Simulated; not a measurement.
**One crystal, many levels of theory: BiB3As2 (ordered alloy, started on the zincblende lattice) (P3m1)**

Aim: the gap of BiB3As2 (ordered alloy, started on the zincblende lattice) (P3m1) at several levels of theory on one structure, with the time that each takes.

Main program and level: unnamed code; density functionals, hybrids and G0W0, plane waves, PAW.

### Step 1. Starting point

It takes space group P3m1 (No. 156, trigonal). The conventional cell has a = 3.570 Å, b = 3.570 Å, c = 8.782 Å, α = 90.00°, β = 90.00°, γ = 120.00°. As has 4 B at 2.05 to 2.17 Å nearest. Nearest to B lie 4 As at 2.09 to 2.17 Å. Nearest to As lie 4 B at 2.09 to 2.16 Å. Nearest to B lie 3 As at 2.16 Å and 1 Bi at 2.40 Å. Nearest to Bi lie 4 B at 2.26 to 2.40 Å. Nearest to B lie 1 As at 2.05 Å and 3 Bi at 2.26 Å. It derives from As2B3Bi1. Farther neighbours are not listed.

The structure was relaxed with PBE. The runs that relaxed it are not among those shown. Spin-orbit coupling is left out unless a step names it. The default PAW set here is soft_2. Its files were made with PBE.

### Step 2. PBE on the 12×12×4 mesh

Levels along a band path, at the cheap level, show where the edges lie and whether the meshes to come will hold them.

This step: DFT, PBE, plane waves, PAW.

Contents of input.yaml:

```yaml
crystal:
  lattice:
    - [3.5698039048, 0.0, 0.0]
    - [-1.7849019524, 3.0915408681, 0.0]
    - [0.0, 0.0, 8.7823464173]
  atoms:
    - { symbol: As, position: [0.0, 0.0, 0.0074099164] }
    - { symbol: B, position: [0.3333333333, 0.6666666667, 0.083501541] }
    - { symbol: As, position: [0.3333333333, 0.6666666667, 0.3212235035] }
    - { symbol: B, position: [0.6666666667, 0.3333333333, 0.3951093883] }
    - { symbol: Bi, position: [0.6666666667, 0.3333333333, 0.6683648126] }
    - { symbol: B, position: [0.0, 0.0, 0.7743908381] }
kpoints:
  mp_grid: { grid: [12, 12, 4] }
  band_path:
    path:
      - [[0.0, 0.0, 0.0], [0.5, 0.0, 0.0], [0.33333333, 0.33333333, 0.0], [0.0, 0.0, 0.0], [0.0, 0.0, 0.5], [0.5, 0.0, 0.5], [0.33333333, 0.33333333, 0.5], [0.0, 0.0, 0.5]]
      - [[0.5, 0.0, 0.5], [0.5, 0.0, 0.0]]
      - [[0.33333333, 0.33333333, 0.5], [0.33333333, 0.33333333, 0.0]]
    npoints: 10
hamiltonian:
  xc: pbe
scf:
  occupations: { method: fermi_dirac, width: 0.02 }
  n_extra_bands: 6
output:
  eigenvalues: true
  forces: true
  stress: true
  write_density: true
  write_potential: true
  elf: true
  volumetric_format: npy
```

On the command line:

```
dft run input.yaml --threads 4 --pin off --max-ram 17510MiB --backend cpu --events-out ev --progress --plain --runs-dir out
```

Numbers of over 12 decimals in the logs are rounded to 6 here.

The program printed:

```text
scf.n_extra_bands = 6 over 27 filled bands (N_el = 54.0): the run solves 33 bands
Engine: dft, aarch64-unknown-linux-gnu
Pseudopotentials: kind: paw
Pseudopotential: As, paw, valence charge 15, recommended cutoff 420 eV (normal), As.paw
Pseudopotential: B, paw, valence charge 3, recommended cutoff 420 eV (normal), B.paw
Pseudopotential: Bi, paw, valence charge 15, recommended cutoff 420 eV (normal), Bi.paw
Functional definition: PBE
  parameter kappa = 0.804
  parameter beta = 0.066725
  exchange = pbe_x(kappa = kappa, mu = beta*pi^2/3)
  correlation = pbe_c(beta = beta)
Crystal: 6 atoms, lattice volume = 96.924 Å³
Basis set: ecut = 420 eV, 1835 PW (Γ), exchange–correlation on 48×48×120 points (8 copies of the dense FFT grid, shifted against one another)
Bands: 33, of which v1, the nominal top of the filled ones, is band 27 counted from 1 (26 counted from 0)
Symmetry: 6 space group operations
Space group: P3m1 (ITA 156), of the structure as read, at distance tolerance 4.6e-5 Å
k-points: 69 of 576 (time reversal used)
Non-local potential: As, projectors of the file, l = 0: 2, l = 1: 2, l = 2: 3, l = 3: 1
Non-local potential: B, projectors of the file, l = 0: 2, l = 1: 2, l = 2: 1
Non-local potential: Bi, projectors of the file, l = 0: 2, l = 1: 2, l = 2: 2, l = 3: 2
PAW form: soft (Blöchl's): semilocal exchange-correlation on the pseudo side does not see the compensation charge
PAW one-centre angular grid: As, 590 points (default); XC on 64 Gauss nodes
PAW one-centre angular grid: B, 110 points (default); XC on 64 Gauss nodes
PAW one-centre angular grid: Bi, 590 points (default); XC on 64 Gauss nodes
Initial density: superposition of atomic densities (neutral atoms: chi_scale 0, normalization atom), corrected by the library's trained network
Initial wavefunctions: pseudopotential atomic-orbital guess
Functional: x = pbe(κ = 0.804, μ = 0.219515), c = pbe(β = 0.066725)
SCF iter   1: F=—  HF=-22574.397526 eV  |F-HF|=—  |Δ(HF+E_count)|=         —  Δρ=4.25e-3  dr2=1.61e-1  ethr=1.77e-3  ⟨swp⟩=6.5  Hψ=9952  notcnv=0
preconditioner: auto → Resta (q_TF=auto, 2.475 Å⁻¹)  ε∞=4.7  [insulator: Δε(μ)=0.576 eV  Ē_g=9.632 eV  σ=0.020 eV  W_gap=1.00  n_scr=24 (ndim 8)  ℏωp=18.5 eV  f_vac=0.003  D(μ)=0.00/eV (n_scr^D=0)  ε∞_Penn≈4.7]
SCF iter   2: F=—  HF=-22574.368088 eV  |F-HF|=—  |Δ(HF+E_count)|=   2.94e-2  Δρ=1.74e-3  dr2=1.56e-2  ethr=2.98e-4  ⟨swp⟩=2.8  Hψ=3234  notcnv=0  defer=105
SCF iter   3: F=—  HF=-22574.364568 eV  |F-HF|=—  |Δ(HF+E_count)|=   3.52e-3  Δρ=9.05e-4  dr2=1.67e-3  ethr=2.89e-5  ⟨swp⟩=2.2  Hψ=2863  notcnv=0  defer=105
SCF iter   4: F=—  HF=-22574.364168 eV  |F-HF|=—  |Δ(HF+E_count)|=   4.00e-4  Δρ=2.55e-4  dr2=7.14e-5  ethr=3.09e-6  ⟨swp⟩=2.0  Hψ=3097  notcnv=0  defer=105
SCF iter   5: F=—  HF=-22574.364169 eV  |F-HF|=—  |Δ(HF+E_count)|=   1.36e-6  Δρ=8.69e-5  dr2=8.44e-6  ethr=1.32e-7  ⟨swp⟩=2.0  Hψ=3788  notcnv=0  defer=105
SCF iter   6: F=—  HF=-22574.364169 eV  |F-HF|=—  |Δ(HF+E_count)|=   2.13e-7  Δρ=3.34e-5  dr2=1.15e-6  ethr=1.56e-8  ⟨swp⟩=2.0  Hψ=3685  notcnv=0  defer=105
SCF iter   7: F=—  HF=-22574.364170 eV  |F-HF|=—  |Δ(HF+E_count)|=   7.72e-7  Δρ=9.57e-6  dr2=1.05e-7  ethr=2.13e-9  ⟨swp⟩=2.0  Hψ=3690  notcnv=0  defer=105
SCF iter   8: F=-22574.364170 eV  HF=-22574.364170 eV  |F-HF|=6.39e-9  |Δ(HF+E_count)|=   8.78e-8  Δρ=2.62e-6  dr2=6.70e-9  ethr=1.85e-10  ⟨swp⟩=14.4  Hψ=16324  notcnv=0
SCF 1 converged in 8 iterations: F = -22574.364170 eV  dr2 = 6.70e-9
[...]
NSCF: frozen V_eff on 93 k-points
SCF converged after 8 iterations
Free energy (F): -22574.364170 eV
Harris-Foulkes:  -22574.364170 eV  (|F-HF|=6.39e-9)
Internal energy: -22574.364169 eV  (E = F + TS)
E sigma→0 (E₀):  -22574.364169 eV
Entropy (-TS):   -0.000001 eV (-0.000 meV/atom)
Fermi energy:    11.443799 eV
--- Per-component energies (eV) ---
  E_band       = -522.828910
  E_kinetic    = 649.171545
  E_local      = -5084.421157  (includes V_loc(G=0)·N_el)
  E_nonlocal   = -743.556695
  E_hartree    = 2453.051826
  E_xc         = -402.148608
  E_vxc        = -412.738724  (∫ρ·V_xc dr)
  E_paw        = -14574.512044  (= ΣΔE_a)
  E_vpaw       = 162.611602  (= ΣTr[D̂ρ^β])
  E_aug_tail   = -0.000438  (compensation charges beyond the density's cutoff)
  E_ewald      = -4871.948598
  E_smearing   = -0.000001  (= −TS)
  E_closure    = -0.000000  (closes the sum)
  Σ components = -22574.364170   (vs F -22574.364170, Δ=0.00e0)
--- Forces (eV/Å), atoms counted from 1 ---
  atom   1  As     0.00000000     0.00000000    -0.00024152
  atom   2  B      0.00000000     0.00000000     0.00163258
  atom   3  As    -0.00000000     0.00000000    -0.00111378
  atom   4  B      0.00000000     0.00000000     0.00112815
  atom   5  Bi     0.00000000    -0.00000000    -0.00216582
  atom   6  B      0.00000000     0.00000000     0.00074777
  max |Σ_I F_I| component: 1.26e-5 eV/Å
--- Stress (GPa, compression-positive) ---
        0.006692      -0.000000      -0.000000
       -0.000000       0.006692      -0.000000
       -0.000000      -0.000000       0.018455
  P = ⅓ Tr σ = 0.0106 GPa (0.106 kbar)
--- Band table (eV; the first three rows and the last of 69) ---
  k-point 0: bands = [... 23 lower, 9.3203, 10.4463, 11.2925, 11.2925, 11.9294, 12.5519, 13.2090, 13.5928, ... 2 higher]
  k-point 1: bands = [... 23 lower, 9.4027, 9.4514, 11.1540, 11.1540, 11.9164, 12.5255, 13.8178, 13.8178, ... 2 higher]
  k-point 2: bands = [... 23 lower, 9.4878, 9.4878, 11.0193, 11.0193, 11.9151, 12.5206, 14.0574, 14.1022, ... 2 higher]
  k-point 68: bands = [... 23 lower, 6.1983, 6.9003, 6.9505, 7.5202, 13.9111, 14.4891, 14.5125, 15.1564, ... 2 higher]
```

It took 11 s on 4 threads of Arm Neoverse V1, shared host; peak memory 0.56 GiB.

Reading the cycles: dr2 is the Hartree energy of the density residual (eV), the measure of convergence; HF is the Harris–Foulkes estimate of the energy, which meets the free energy F at convergence.

Numbers from this step:

| Property | Result |
| --- | --- |
| pressure | 0.01061 GPa |
| filled bands | 27 |
| gap | 0.3259 eV |
| valence top at | Γ |
| conduction bottom at | k = (0.000, 0.417, 0.250) |
| least direct gap | 0.6369 eV |

The gap is indirect, with the least direct gap 0.31 eV higher.

### Step 3. PBE+SOC on the 12×12×4 mesh

The many-body steps leave out spin-orbit coupling, so its effect is taken from a two-component run, with twice the bands.

This step: DFT, PBE with spin-orbit coupling, plane waves, PAW.

input.yaml, the sections that differ from step 2:

```yaml
kpoints:
  mp_grid: { grid: [12, 12, 4] }
  band_path:
    path:
      - [0.0, 0.0, 0.0]
      - [0.5, 0.0, 0.0]
      - [0.33333333, 0.33333333, 0.0]
      - [0.0, 0.0, 0.5]
      - [0.5, 0.0, 0.5]
      - [0.33333333, 0.33333333, 0.5]
      - [0.0, 0.4166666667, 0.25]
    npoints: 1
scf:
  occupations: { method: fermi_dirac, width: 0.02 }
  n_extra_bands: 12
magnetization:
  noncollinear: true
  spin_orbit: true
# crystal, hamiltonian, output: as in step 2
```

The program printed:

```text
[...]
non-collinear run that drives no moment, with spin-orbit: no starting moment large enough to seed its density (crystal.atoms[].spin), no starting occupations that ask for one, no magnetisation constraint and no magnetic field, so the semilocal B_xc is pinned to zero
Crystal: 6 atoms, lattice volume = 96.924 Å³
Basis set: ecut = 420 eV, 1835 PW (Γ), exchange–correlation on 48×48×120 points (8 copies of the dense FFT grid, shifted against one another)
Bands: 66, of which v1, the nominal top of the filled ones, is band 54 counted from 1 (53 counted from 0)
Symmetry: 6 space group operations + 6 with time reversal
[...]
k-points: 69 of 576 (time reversal used)
Projection manifold: j_resolved (fully-relativistic pseudo-atomic orbitals)
[...]
atom   2  B      0.00000000     0.00000000    -0.00244683
  atom   3  As     0.00000000     0.00000000     0.01860168
  atom   4  B      0.00000000     0.00000000    -0.01858897
  atom   5  Bi     0.00000000    -0.00000000     0.01523226
  atom   6  B      0.00000000     0.00000000    -0.00866785
  max |Σ_I F_I| component: 1.17e-6 eV/Å
--- Stress (GPa, compression-positive) ---
       -0.223956      -0.000000      -0.000000
        0.000000      -0.223956      -0.000000
       -0.000000      -0.000000      -0.027782
  P = ⅓ Tr σ = -0.1586 GPa (-1.586 kbar)
--- Band table (eV; the first three rows and the last of 69) ---
  k-point 0: bands = [... 50 lower, 11.0247, 11.0247, 11.4832, 11.4832, 11.9128, 11.9128, 12.5336, 12.5336, ... 8 higher]
  k-point 1: bands = [... 50 lower, 10.7749, 10.7749, 11.3576, 11.3647, 11.8980, 11.8980, 12.5062, 12.5062, ... 8 higher]
  k-point 2: bands = [... 50 lower, 10.5825, 10.5825, 11.2439, 11.2439, 11.8965, 11.8965, 12.4994, 12.4994, ... 8 higher]
  k-point 68: bands = [... 50 lower, 6.8792, 7.0345, 7.5952, 7.6064, 13.8996, 13.9061, 14.3846, 14.4830, ... 8 higher]
[key lines of the parts left out:]
SCF converged after 9 iterations
Magnetization: |M| = 0.0000 μB,  M = (+0.0000, +0.0000, +0.0000) μB
Free energy (F): -22616.353245 eV
Fermi energy:    11.526572 eV
```

Run time: 52 s. Hardware: 4 threads; peak memory 1.3 GiB; 3.4 min of CPU time.

Numbers from this step:

* pressure: -0.1586 GPa
* gap: 0.1233 eV
* valence top at: Γ
* conduction bottom at: k = (0.000, 0.417, 0.250)
* least direct gap: 0.4296 eV

The gap stands −0.20 eV against PBE.

### Step 4. r2SCAN on the 12×12×4 mesh

r2SCAN sits between gradient functionals and hybrids in what it does to gaps, at little more than semilocal cost.

This step: DFT, r2SCAN, plane waves, PAW.

Changes to input.yaml since step 3:

```diff
@@ -25,9 +25,6 @@
 hamiltonian:
-  xc: pbe
+  xc: r2scan
 scf:
-  occupations: { method: fermi_dirac, width: 0.02 }
-  n_extra_bands: 12
-magnetization:
-  noncollinear: true
-  spin_orbit: true
+  occupations: { method: fixed }
+  n_extra_bands: 6
 output:
@@ -36,5 +33 @@
   stress: true
-  write_density: true
-  write_potential: true
-  elf: true
-  volumetric_format: npy
```

The program printed:

```text
[...]
Crystal: 6 atoms, lattice volume = 96.924 Å³
Basis set: ecut = 500 eV, 2517 PW (Γ), exchange–correlation on 108×108×288 points (64 copies of the dense FFT grid, shifted against one another)
Bands: 33, of which v1, the nominal top of the filled ones, is band 27 counted from 1 (26 counted from 0)
Symmetry: 6 space group operations
[...]
k-point 0: bands = [... 23 lower, 9.1480, 10.3632, 11.2717, 11.2717, 12.0368, 12.6886, 13.3609, 13.6660, ... 2 higher]
  k-point 1: bands = [... 23 lower, 9.2357, 9.3132, 11.1217, 11.1217, 12.0209, 12.6632, 13.9114, 13.9114, ... 2 higher]
  k-point 2: bands = [... 23 lower, 9.3260, 9.3260, 10.9766, 10.9766, 12.0185, 12.6589, 14.2225, 14.2225, ... 2 higher]
  k-point 68: bands = [... 23 lower, 5.9368, 6.6144, 6.6755, 7.2818, 14.1430, 14.7591, 14.7664, 15.4106, ... 2 higher]
[key lines of the parts left out:]
SCF converged after 7 iterations
Free energy (F): -22607.991997 eV
Fermi energy:    11.271652 eV
P = ⅓ Tr σ = -1.7890 GPa (-17.890 kbar)
```

Wall time 16 s (4 threads); peak memory 0.68 GiB; 62 s of CPU time.

Numbers from this step:

```yaml
pressure: -1.789 GPa
gap: 0.4277 eV
valence_top_at: Γ
conduction_bottom_at: k = (0.000, 0.417, 0.250)
least_direct_gap: 0.7652 eV
```

The gap stands +0.10 eV against PBE.

### Step 5. HSE06 on the 6×6×2 mesh

The screened hybrid is the usual rung above semilocal functionals: a quarter of exact exchange, cut off beyond a few ångström.

This step: DFT, HSE06, plane waves, PAW.

Changes to input.yaml since step 4:

```diff
@@ -13,3 +13,3 @@
 kpoints:
-  mp_grid: { grid: [12, 12, 4] }
+  mp_grid: { grid: [6, 6, 2] }
   band_path:
@@ -25,3 +25,3 @@
 hamiltonian:
-  xc: r2scan
+  xc: hse06
 scf:
@@ -31,3 +31,5 @@
   eigenvalues: true
-  forces: true
-  stress: true
+  write_density: true
+  write_potential: true
+  elf: true
+  volumetric_format: npy
```

The program printed:

```text
[...]
davidson cushion auto → on  (no smearing: the cushion is to keep the highest requested band from converging to the state above it; pin scf.eigensolver.cushion to override)
Crystal: 6 atoms, lattice volume = 96.924 Å³
Basis set: ecut = 420 eV, 1835 PW (Γ)
Bands: 33, of which v1, the nominal top of the filled ones, is band 27 counted from 1 (26 counted from 0)
Symmetry: 6 space group operations
[...]
k-points: 14 of 72 (time reversal used)
[...]
Fermi energy:    11.030608 eV
[...]
--- Band table (eV; the first three rows and the last of 14) ---
  k-point 0: bands = [... 23 lower, 8.8463, 10.0862, 11.0306, 11.0306, 12.3072, 13.0093, 13.7360, 14.0020, ... 2 higher]
  k-point 1: bands = [... 23 lower, 9.0332, 9.0332, 10.7533, 10.7533, 12.2939, 12.9694, 14.5639, 14.5639, ... 2 higher]
  k-point 2: bands = [... 23 lower, 8.3481, 8.4318, 9.5746, 10.1513, 13.1889, 13.5409, 14.0402, 14.7695, ... 2 higher]
  k-point 13: bands = [... 23 lower, 5.4256, 6.1845, 6.2473, 6.9245, 14.4402, 14.9021, 14.9731, 15.7353, ... 2 higher]
[key lines of the parts left out:]
Free energy (F): -22580.964283 eV
```

It took 58 s on 4 threads; peak memory 2 GiB.

Numbers from this step:

```yaml
gap: 0.8218 eV
valence_top_at: Γ
conduction_bottom_at: k = (0.000, 0.417, 0.250)
least_direct_gap: 1.277 eV
```

The gap stands +0.50 eV against PBE.

[end of part 1 of 2]

[Paths, hosts, dates, memory and timing lines, banners, echoed tables and standing remarks are left out of the program output.]

[Logs are printed without paths, hosts, clocks, repeated set-up lines and the standing remarks that a program may print on its own settings, such as how far it seeks lower states.]

[Runs of the session that timed out or met a known fault of the program may be left out.]

[Cells called generated may have been cut or substituted from an entry of the Crystallography Open Database or the Materials Project.]

[Hosts, paths, dates, database ids (printed as entryN), source tags and the programs' standing remarks are cut or masked in the printed files.]
